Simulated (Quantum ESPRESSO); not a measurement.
# Near-edge structure at the C K edge of C (Diamond, Fd-3m), part 2 of 3

Aim: the near-edge shape at the C K edge of C (Diamond, Fd-3m), and what the core hole does to it.

Quantum ESPRESSO 7.5; X-ray absorption near-edge structure, plane-wave PAW LDA, one-electron final states by a Lanczos continued fraction.

So far. Step 2 (Ground state of the crystal): The mesh shows a gap of 4.12 eV, so the hole is first treated in a charged cell, without the excited electron. Step 3 (Spectrum without a core hole, C atom 1): Main maxima below 24 eV (height): 4.1 eV (1.37), 5.0 eV (1.47), 9.4 eV (1.69), 10.6 eV (1.68), 16.5 eV (1.40), 18.0 eV (1.38) and 18.6 eV (1.40). A K edge sees empty p states; a tetrahedral site has σ* states alone, so there is no π* peak.

## (6) The atom with a core hole

Level of this step: all-electron atom with a core hole and its PAW potential, LDA, scalar-relativistic (Quantum ESPRESSO).

The final state has one core electron fewer, so a PAW data set is made for an atom with that hole.

The input, C.lda-n-kjpaw-1sch.ld1.in:

```
&input
   title='C', zed=6., rel=1, iswitch=3, dft='PZ',
   config='1s1 2s2 2p3'
/
&inputp
   file_pseudopw='C.lda-n-kjpaw-1sch.UPF', author='',
   lpaw=.true.,
   pseudotype=3,
   lloc=-1,
   rcloc=0.9,
   which_augfun='PSQ',
   rmatch_augfun_nc=.true.,
   nlcc=.true.,
   new_core_ps=.true.,
   rcore=0.7,
   tm=.true.,
   zval=5,
   lgipaw_reconstruction=.true., use_paw_as_gipaw=.true.
/
4
2S  1  0  2.00  0.00  1.00  1.20  0.0
2S  1  0  0.00  3.00  1.00  1.20  0.0
2P  2  1  3.00  0.00  0.90  1.40  0.0
2P  2  1  0.00  0.05  0.90  1.40  0.0
```

Run with:

```bash
$ ld1.x < C.lda-n-kjpaw-1sch.ld1.in > C.lda-n-kjpaw-1sch.ld1.out
```

Log:

```text
     [... banner and references ...]
PAW data will be used for GIPAW calculation
     --------------------------- All-electron run ----------------------------

     C
     scalar relativistic calculation

     atomic number is  6.00
     dft =PZ   lsd =0 sic =0 latt =0  beta=0.20 tr2=1.0E-14
     Exchange-correlation= PZ
                           (   1   1   0   0   0   0   0)
     mesh =1073 r(mesh) = 100.30751 a.u. xmin = -7.00 dx = 0.01250
     1 Ry =  13.60569312 eV, c = 137.03599908

     n l     nl                  e(Ry)          e(Ha)          e(eV)
     1 0     1S 1( 1.00)       -23.2328       -11.6164      -316.0979
     2 0     2S 1( 2.00)        -1.1818        -0.5909       -16.0797
     2 1     2P 1( 3.00)        -0.5717        -0.2859        -7.7784

     final scf error:  6.3E-15 reached in  32 iterations

     Etot =     -53.774043 Ry,     -26.887022 Ha,    -731.633133 eV

     Ekin =      53.372641 Ry,      26.686321 Ha,     726.171780 eV
     Encl =    -128.611913 Ry,     -64.305957 Ha,   -1749.854222 eV
     Eh   =      28.740609 Ry,      14.370304 Ha,     391.035902 eV
     Exc  =      -7.275380 Ry,      -3.637690 Ha,     -98.986593 eV

     normalization and overlap integrals

     s(1S/1S) =  1.000000  <r> =   0.2594  <r2> =    0.0906  r(max) =   0.1688
     s(1S/2S) = -0.000134
     s(2S/2S) =  1.000000  <r> =   1.4319  <r2> =    2.4901  r(max) =   1.1005
     s(2P/2P) =  1.000000  <r> =   1.4619  <r2> =    2.8072  r(max) =   0.9712

     ------------------------ End of All-electron run ------------------------

     --------------------- Generating PAW atomic setup --------------------

      Generating local potential from pseudized AE potential:
      Matching radius rcloc =   0.9000

[...]
(   1   1   0   0   0   0   0)
     mesh =1073 r(mesh) = 100.30751 a.u. xmin = -7.00 dx = 0.01250
     1 Ry =  13.60569312 eV, c = 137.03599908

     n l     nl                  e(Ry)          e(Ha)          e(eV)
[...]
final scf error:  6.3E-15 reached in  32 iterations

     Etot =     -53.774043 Ry,     -26.887022 Ha,    -731.633133 eV

     Ekin =      53.372641 Ry,      26.686321 Ha,     726.171780 eV
     Encl =    -128.611913 Ry,     -64.305957 Ha,   -1749.854222 eV
     Eh   =      28.740609 Ry,      14.370304 Ha,     391.035902 eV
     Exc  =      -7.275380 Ry,      -3.637690 Ha,     -98.986593 eV

     normalization and overlap integrals

     s(1S/1S) =  1.000000  <r> =   0.2594  <r2> =    0.0906  r(max) =   0.1688
     s(1S/2S) = -0.000134
     s(2S/2S) =  1.000000  <r> =   1.4319  <r2> =    2.4901  r(max) =   1.1005
     s(2P/2P) =  1.000000  <r> =   1.4619  <r2> =    2.8072  r(max) =   0.9712

     ------------------------ End of All-electron run ------------------------

     ---------------------- Testing the pseudopotential ----------------------

     C
     scalar relativistic calculation

     atomic number is  6.00   valence charge is  5.00
     dft = SLA  PZ   NOGX NOGC   lsd =0 sic =0 latt =0  beta=0.20 tr2=1.0E-14
     mesh =1073 r(mesh) = 100.30751 xmin = -7.00 dx = 0.01250

     n l     nl             e AE (Ry)        e PS (Ry)    De AE-PS (Ry)
     1 0     2S   1( 2.00)       -1.18184       -1.18185        0.00001
     2 1     2P   1( 3.00)       -0.57170       -0.57171        0.00000

     eps = 2.8E-17  iter =  4

     Etot =     -53.774043 Ry,     -26.887022 Ha,    -731.633133 eV
     Etotps =   -21.421566 Ry,     -10.710783 Ha,    -291.455247 eV

     Ekin =      19.252164 Ry,       9.626082 Ha,     261.939038 eV
     Encl =     -49.305716 Ry,     -24.652858 Ha,    -670.838446 eV
     Ehrt =      15.907365 Ry,       7.953682 Ha,     216.430725 eV
     Ecxc =      -7.275378 Ry,      -3.637689 Ha,     -98.986565 eV
     (Ecc =      -0.299787 Ry,      -0.149894 Ha,      -4.078811 eV)

     ---------------------- End of pseudopotential test ----------------------
```

It took 0.63 s on 1 MPI rank of Arm Neoverse V2, shared host; peak memory 0.12 GiB.

Removing the core electron and adding it to the valence shell costs the free atom 287.2 eV.

## (7) Supercell with FCH, C atom 1

The holes are 5.0 Å apart. The excited electron is left out and a uniform background balances the charge.

The input, scf.in:

```
&control
   calculation='scf', prefix='x', pseudo_dir='../pp', outdir='tmp', tprnfor=.true.
/
&system
   ibrav=0, nat=16, ntyp=2, nbnd=36
   ecutwfc=43, ecutrho=400
   occupations='fixed'
   tot_charge=1
/
&electrons
   conv_thr=1.6e-07, electron_maxstep=120
   mixing_beta=0.5
/
ATOMIC_SPECIES
C0 1.0 C.lda-n-kjpaw-1sch.UPF
C 1.0 C.lda-n-kjpaw.UPF
CELL_PARAMETERS angstrom
  0.00000000 3.56674000 3.56674000
  3.56674000 0.00000000 3.56674000
  3.56674000 3.56674000 0.00000000
ATOMIC_POSITIONS crystal
C0   0.37500000 0.37500000 0.37500000
C    0.37500000 0.37500000 0.87500000
C    0.37500000 0.87500000 0.37500000
C    0.87500000 0.37500000 0.37500000
C    0.37500000 0.87500000 0.87500000
C    0.87500000 0.37500000 0.87500000
C    0.87500000 0.87500000 0.37500000
C    0.87500000 0.87500000 0.87500000
C    0.25000000 0.25000000 0.25000000
C    0.25000000 0.25000000 0.75000000
C    0.25000000 0.75000000 0.25000000
C    0.75000000 0.25000000 0.25000000
C    0.25000000 0.75000000 0.75000000
C    0.75000000 0.25000000 0.75000000
C    0.75000000 0.75000000 0.25000000
C    0.75000000 0.75000000 0.75000000
K_POINTS automatic
5 5 5 0 0 0
```

Run with:

```bash
$ OMP_NUM_THREADS=1 mpirun --oversubscribe --bind-to none -np 8 pw.x -nk 8 -in scf.in > scf.out
```

Log:

```text
     [... banner and references ...]
[banner, memory and clock lines left out]
using ibrav=0 with symmetry is DISCOURAGED, use correct ibrav instead

     G-vector sticks info

     bravais-lattice index     =            0
     lattice parameter (alat)  =       9.5320  a.u.
     unit-cell volume          =     612.4081 (a.u.)^3
     number of atoms/cell      =           16
     number of atomic types    =            2
     number of electrons       =        64.00
     number of Kohn-Sham states=           36
     kinetic-energy cutoff     =      43.0000  Ry
     charge density cutoff     =     400.0000  Ry
     scf convergence threshold =      1.6E-07
     mixing beta               =       0.5000
     number of iterations used =            8  plain     mixing
     Exchange-correlation= SLA  PZ   NOGX NOGC
                           (   1   1   0   0   0   0   0)

     celldm(1)=   9.532028  celldm(2)=   0.000000  celldm(3)=   0.000000
     celldm(4)=   0.000000  celldm(5)=   0.000000  celldm(6)=   0.000000

     crystal axes: (cart. coord. in units of alat)
               a(1) = (   0.000000   0.707107   0.707107 )
               a(2) = (   0.707107   0.000000   0.707107 )
               a(3) = (   0.707107   0.707107   0.000000 )

     reciprocal axes: (cart. coord. in units 2 pi/alat)
               b(1) = ( -0.707107  0.707107  0.707107 )
               b(2) = (  0.707107 -0.707107  0.707107 )
               b(3) = (  0.707107  0.707107 -0.707107 )

     ../pp/C.lda-n-kjpaw-1sch.UPF
     Pseudo is Projector augmented-wave + core cor, Zval =  5.0
     Shape of augmentation charge: PSQ
     Using radial grid of 1073 points,  4 beta functions with:
                l(1) =   0
[...]
Davidson diagonalization with overlap
     ethr =  9.56E-10,  avg # of iterations =  6.0

     total energy              =    -290.41325154 Ry
     estimated scf accuracy    <       0.00000041 Ry

     iteration #  9     ecut=    43.00 Ry     beta= 0.50
     Davidson diagonalization with overlap
     ethr =  6.37E-10,  avg # of iterations =  2.0

     End of self-consistent calculation

          k = 0.0000 0.0000 0.0000 (  2891 PWs)   bands (ev):

    -8.5792  -3.9665  -2.3954  -2.3954  -2.3954  -0.6701  -0.6701  -0.6701
    -0.6583   0.5490   0.5819   0.5819   0.5819   0.6167   0.6167   5.9276
     5.9276   5.9276   6.8915   6.8915   6.8915   9.5493   9.5493   9.5493
    10.4159  10.4159  10.4182  10.4182  10.4182  13.0234  13.0234  13.0234
    16.8154  17.4974  17.4974  17.4974

     [... bands of 9 further k-points ...]

     highest occupied, lowest unoccupied level (ev):    13.0234   16.7970

!    total energy              =    -290.41325249 Ry
     total all-electron energy =     -1189.834453 Ry
     estimated scf accuracy    <       0.00000001 Ry

     The total energy is the sum of the following terms:
     one-electron contribution =      64.48556330 Ry
     hartree contribution      =      16.72876276 Ry
     xc contribution           =     -74.12595201 Ry
     ewald contribution        =    -211.33129529 Ry
     one-center paw contrib.   =     -86.17033125 Ry

     convergence has been achieved in   9 iterations

     Forces acting on atoms (cartesian axes, Ry/au):

     atom    1 type  1   force =     0.00000000    0.00000000    0.00000000
     atom    2 type  2   force =     0.00000000   -0.00000000    0.03271853
     atom    3 type  2   force =    -0.00000000    0.03271853    0.00000000
[...]
atom   15 type  2   force =    -0.00747539   -0.00747539    0.00747539
     atom   16 type  2   force =     0.00747539    0.00747539    0.00747539

     Total force =     0.109883     Total SCF correction =     0.000197

     XML data file, charge density, pseudopotentials, collected wavefunctions
```

Elapsed: 5.6 s, on 8 MPI ranks; peak memory 0.1 GiB.

Energy with the hole: -16188.522 eV, cores included.

## (8) Spectrum with FCH, C atom 1

The Lanczos recursion gives the spectrum without computing empty bands; each polarisation needs a run of its own on the full k mesh. xe0 is set between filled and empty states, and states below it are cut. The file of filecore holds the core orbital, taken from the hole-free data set.

The input, xspectra.in:

```
&input_xspectra
   calculation='xanes_dipole', edge='K'
   prefix='x', outdir='tmp', xiabs=1, xe0=14.9102
   xonly_plot=.false., x_save_file='xanes.sav'
   xniter=3000, xcheck_conv=20, xerror=0.005
   xcoordcrys=.false., xepsilon(1)=1, xepsilon(2)=0, xepsilon(3)=0
/
&plot
   xnepoint=413, xemin=-10, xemax=45, terminator=.true., cut_occ_states=.true.
   xgamma=0.4
/
&pseudos
   filecore='../C.wfc'
/
&cut_occ
   cut_desmooth=0.1, cut_stepl=0.05, cut_stepu=0.05, cut_ierror=1e-5
/
6 6 6 0 0 0
```

Run with:

```bash
$ OMP_NUM_THREADS=1 mpirun --oversubscribe --bind-to none -np 8 xspectra.x -nk 8 -in xspectra.in > xspectra.out
```

Log:

```text
     [... banner and references ...]
Reading input_file

     calculation: xanes_dipole

     xepsilon  [cartesian coordinates]:   1.000000   0.000000   0.000000

     xonly_plot: FALSE
        => complete calculation: Lanczos + spectrum plot

     filecore (core-wavefunction file): ../C.wfc

     main plot parameters:
        cut_occ_states: TRUE
        gamma_mode:  constant
        -> using xgamma [eV]:  0.40
        xemin [eV]: -10.00
        xemax [eV]:  45.00
        xnepoint:  413
        xe0 [eV]:  14.910200 (energy zero read in input file)

     WARNING: variable ef_r is obsolete

                      Reading SCF save directory: x.save

     tmp/x.save/

     Exchange-correlation= PZ
                           (   1   1   0   0   0   0   0)

     G-vector sticks info

                           Getting the Fermi energy

     From SCF save directory:
        ehomo [eV]:   13.0234 (highest occupied level)
        elumo [eV]:   16.7970 (lowest occupied level)
        ef    [eV]:   13.0234

     -> ef (in eV) will be written in x_save_file

                           Energy zero of the spectrum

     -> ef will NOT be used as energy zero of the spectrum
       (because xe0 read in input file)

     G-vector sticks info

     bravais-lattice index     =            0
     lattice parameter (alat)  =       9.5320  a.u.
     unit-cell volume          =     612.4081 (a.u.)^3
     number of atoms/cell      =           16
     number of atomic types    =            2
     number of electrons       =        64.00
     number of Kohn-Sham states=           36
     kinetic-energy cutoff     =      43.0000  Ry
     charge density cutoff     =     400.0000  Ry
     Exchange-correlation= PZ
                           (   1   1   0   0   0   0   0)

     celldm(1)=   9.532028  celldm(2)=   0.000000  celldm(3)=   0.000000
     celldm(4)=   0.000000  celldm(5)=   0.000000  celldm(6)=   0.000000

     crystal axes: (cart. coord. in units of alat)
               a(1) = (   0.000000   0.707107   0.707107 )
               a(2) = (   0.707107   0.000000   0.707107 )
               a(3) = (   0.707107   0.707107   0.000000 )

     reciprocal axes: (cart. coord. in units 2 pi/alat)
               b(1) = ( -0.707107  0.707107  0.707107 )
               b(2) = (  0.707107 -0.707107  0.707107 )
               b(3) = (  0.707107  0.707107 -0.707107 )

     ../pp/C.lda-n-kjpaw-1sch.UPF
     Pseudo is Projector augmented-wave + core cor, Zval =  5.0
     Shape of augmentation charge: PSQ
     Using radial grid of 1073 points,  4 beta functions with:
                l(1) =   0
                l(2) =   0
                l(3) =   1
                l(4) =   1
     Q(r) pseudized with 0 coefficients

     ../pp/C.lda-n-kjpaw.UPF
     Pseudo is Projector augmented-wave + core cor, Zval =  4.0
     Shape of augmentation charge: PSQ
     Using radial grid of 1073 points,  4 beta functions with:
                l(1) =   0
                l(2) =   0
                l(3) =   1
                l(4) =   1
     Q(r) pseudized with 0 coefficients

     atomic species   valence    mass     pseudopotential
     C0                5.00     1.00000     C ( 1.00)
     C                 4.00     1.00000     C ( 1.00)

     24 Sym. Ops. (no inversion) found

   Cartesian axes

     site n.     atom                  positions (alat units)
         1        C0     tau(   1) = (   0.5303301   0.5303301   0.5303301  )
         2        C      tau(   2) = (   0.8838835   0.8838835   0.5303301  )
         3        C      tau(   3) = (   0.8838835   0.5303301   0.8838835  )
         4        C      tau(   4) = (   0.5303301   0.8838835   0.8838835  )
         5        C      tau(   5) = (   1.2374369   0.8838835   0.8838835  )
         6        C      tau(   6) = (   0.8838835   1.2374369   0.8838835  )
[...]
14        C      tau(  14) = (   0.7071068   1.0606602   0.7071068  )
        15        C      tau(  15) = (   0.7071068   0.7071068   1.0606602  )
[...]
number of k points=   216

     Number of k-points >= 100: set verbosity='high' to print them.

     Dense  grid:    82723 G-vectors     FFT dimensions: (  64,  64,  64)

     Smooth grid:    23289 G-vectors     FFT dimensions: (  40,  40,  40)

     The potential is recalculated from file :
     tmp/x.save/charge-density

     Starting wfcs are   64 atomic wfcs
     Checking if some PAW data can be deallocated...

               Reading core wavefunction file for the absorbing atom

     ../C.wfc successfully read

                              Attributing the PAW radii
                     for the absorbing atom [units: Bohr radius]

        PAW proj 1: r_paw(l= 0)= 1.80  (1.5*r_cut)
        PAW proj 2: r_paw(l= 0)= 1.80  (1.5*r_cut)
        PAW proj 3: r_paw(l= 1)= 2.10  (1.5*r_cut)
        PAW proj 4: r_paw(l= 1)= 2.10  (1.5*r_cut)

        NB: The calculation will not necessary use all these r_paw values.
            - For a edge in the electric-dipole approximation,
              only the r_paw(l=1) values are used.
            - For a K edge in the electric-quadrupole approximation,
              only the r_paw(l=2) values are used.

            - For a L2 or L3 edge in the electric-quadrupole approximation,

              all projectors (s, p and d) are used.

     init_gipaw_1: projectors nearly linearly dependent:
     ntyp =  2, l/n1/n2 =  1 2 1  0.99384611

                          Starting XANES calculation
                     in the electric dipole approximation

     Method of calculation based on the Lanczos recursion algorithm
        - STEP 1: Construction of a kpoint-dependent Lanczos basis,
          in which the Hamiltonian is tridiagonal (each 'iter'
          corresponds to the calculation of one more Lanczos vector)
        - STEP 2: Calculation of the cross-section as a continued fraction
          averaged over the k-points.

     ... Begin STEP 1 ...

        Radial transition matrix element(s) used in the calculation of the
        initial vector of the Lanczos basis (|tilde{phi}_abs> normalized)
        | For PAW proj. (l=1) #1: radial matrix element =   0.223614813
        | For PAW proj. (l=1) #2: radial matrix element =   0.258003909

NB: the    27 k-point are not all listed below because npool=  8
        |-------------------------------------------------------------
        ! k-point #     1:  ( 0.0000,  0.0000,  0.0000),  0.0093,   1
        |-------------------------------------------------------------
        |   Hilbert space is saturated
        |   xniter is set equal to       2891
        |   Increase kinetic-energy cutoff in your SCF calculation!
 okvan= T
        |   Norm of the initial Lanczos vector: 0.17313822E+00
        |   Estimated error at iter     20:   1.00592923
        |   Estimated error at iter     40:   0.45726615
        |   Estimated error at iter     60:   0.44693694
        |   Estimated error at iter     80:   0.17556136
        |   Estimated error at iter    100:   0.10756282
[...]
!   => CONVERGED at iter    160 with error=  0.00007013
        |-------------------------------------------------------------
        ! k-point #     2:  ( 0.1179,  0.1179, -0.1179),  0.0093,   1
        |-------------------------------------------------------------
        |   Hilbert space is saturated
        |   xniter is set equal to       2887
        |   Increase kinetic-energy cutoff in your SCF calculation!
 okvan= T
        |   Norm of the initial Lanczos vector: 0.17313916E+00
[...]
!   => CONVERGED at iter    360 with error=  0.00109645
        |-------------------------------------------------------------
     [... 24 further k-points ...]
        ! k-point #    27:  ( 0.7071, -0.2357,  0.2357),  0.0093,   1
        |-------------------------------------------------------------
 okvan= T
        |   Norm of the initial Lanczos vector: 0.17314075E+00
[...]
|   Estimated error at iter    280:   0.01500361
        |   Estimated error at iter    300:   0.00802623
        |   Estimated error at iter    320:   0.00598054
        !   => CONVERGED at iter    340 with error=  0.00392142

     Results of STEP 1 successfully written in x_save_file
     x_save_file name:
     ->  xanes.sav
     x_save_file version:  2

     ... End STEP 1 ...

     ... Begin STEP 2 ...

     The spectrum is calculated using the following parameters:
        xe0 [eV]:   14.9102
        the occupied states are elimintate from the spectrum
        xemin [eV]: -10.00
        xemax [eV]:  45.00
        xnepoint:  413
        constant broadening parameter [eV]:    0.400
        Core level energy [eV]:  -284.2
         (from electron binding energy of neutral atoms in X-ray data booklet)

     Cross-section successfully written in xanes.dat

     ... End STEP 2 ...

                                END JOB XSpectra
```

The job ended after 26 s (8 MPI ranks; peak memory 0.09 GiB).

The C K spectrum, C atom 1, full core hole (charged cell) (energy from the lowest empty level; intensity scaled to a mean of 1 over the first 20 eV; the points at xe0, where the cut of filled states can leave a spike, are interpolated):

| E (eV) | intensity |
| --- | --- |
| -2.0 | 0.09 |
| -1.4 | 0.13 |
| -0.8 | 0.21 |
| -0.2 | 0.45 |
| 0.4 | 1.11 |
| 1.0 | 1.77 |
| 1.6 | 1.69 |
| 2.2 | 1.97 |
| 2.8 | 2.31 |
| 3.4 | 2.16 |
| 4.0 | 1.75 |
| 4.6 | 1.66 |
| 5.2 | 1.22 |
| 5.8 | 1.01 |
| 6.4 | 1.17 |
| 7.0 | 0.91 |
| 7.6 | 0.86 |
| 8.2 | 0.91 |
| 8.8 | 1.00 |
| 9.4 | 1.17 |
| 10.0 | 1.02 |
| 10.6 | 0.83 |
| 11.2 | 0.39 |
| 11.8 | 0.23 |
| 12.4 | 0.20 |
| 13.0 | 0.21 |
| 13.6 | 0.35 |
| 14.2 | 0.50 |
| 14.8 | 0.62 |
| 15.4 | 0.77 |
| 16.0 | 0.84 |
| 16.6 | 1.20 |
| 17.2 | 0.88 |
| 17.8 | 0.67 |
| 18.4 | 0.71 |
| 19.0 | 0.62 |
| 19.6 | 0.36 |
| 20.2 | 0.27 |
| 20.8 | 0.26 |
| 21.4 | 0.24 |
| 22.0 | 0.19 |
| 22.6 | 0.17 |
| 23.2 | 0.22 |
| 23.8 | 0.16 |
| 24.4 | 0.13 |
| 25.0 | 0.16 |
| 25.6 | 0.15 |
| 26.2 | 0.13 |
| 26.8 | 0.13 |
| 27.4 | 0.18 |
| 28.0 | 0.21 |
| 28.6 | 0.21 |
| 29.2 | 0.17 |
| 29.8 | 0.14 |
| 30.4 | 0.09 |
| 31.0 | 0.08 |
| 31.6 | 0.10 |

Main maxima below 24 eV (height): 1.1 eV (1.78), 3.1 eV (2.40), 6.5 eV (1.18), 9.5 eV (1.17) and 16.7 eV (1.20). 

The hole costs E(hole) − E(ground) = 274.11 eV, and the lowest empty level of the hole cell lies at 16.80 eV, which puts the zero at 290.90 eV. One term is added: -6.67 eV, since the hole is spin-paired here and a spin-polarised one costs that much less in the free atom (computed apart). The photon energy is then 284.23 eV. The functional and the charged cell's background leave an error in such absolute values: in the free atom LDA prices this hole 2.9 eV below PBE (computed apart), and PBE is itself good to a few eV.

(Part 2 of 3 ends here.)

[Banner, clock and machine lines of the logs are left out without a mark of their own.]

[Logs are printed without paths, hosts, clocks, repeated set-up lines and the standing remarks that a program may print on its own settings, such as how far it seeks lower states.]

[Hosts, paths, dates, database ids (printed as entryN), source tags and the programs' standing remarks are cut or masked in the printed files.]

[Lists of maxima count a maximum above −3 eV only where it reaches 4 % of the highest in the window and stands out from its surroundings by 2 % of it (1.5 % where it reaches 55 %); shoulders and weaker maxima are passed over, and of the rest the first, up to two pre-edge ones and the few strongest are named.]
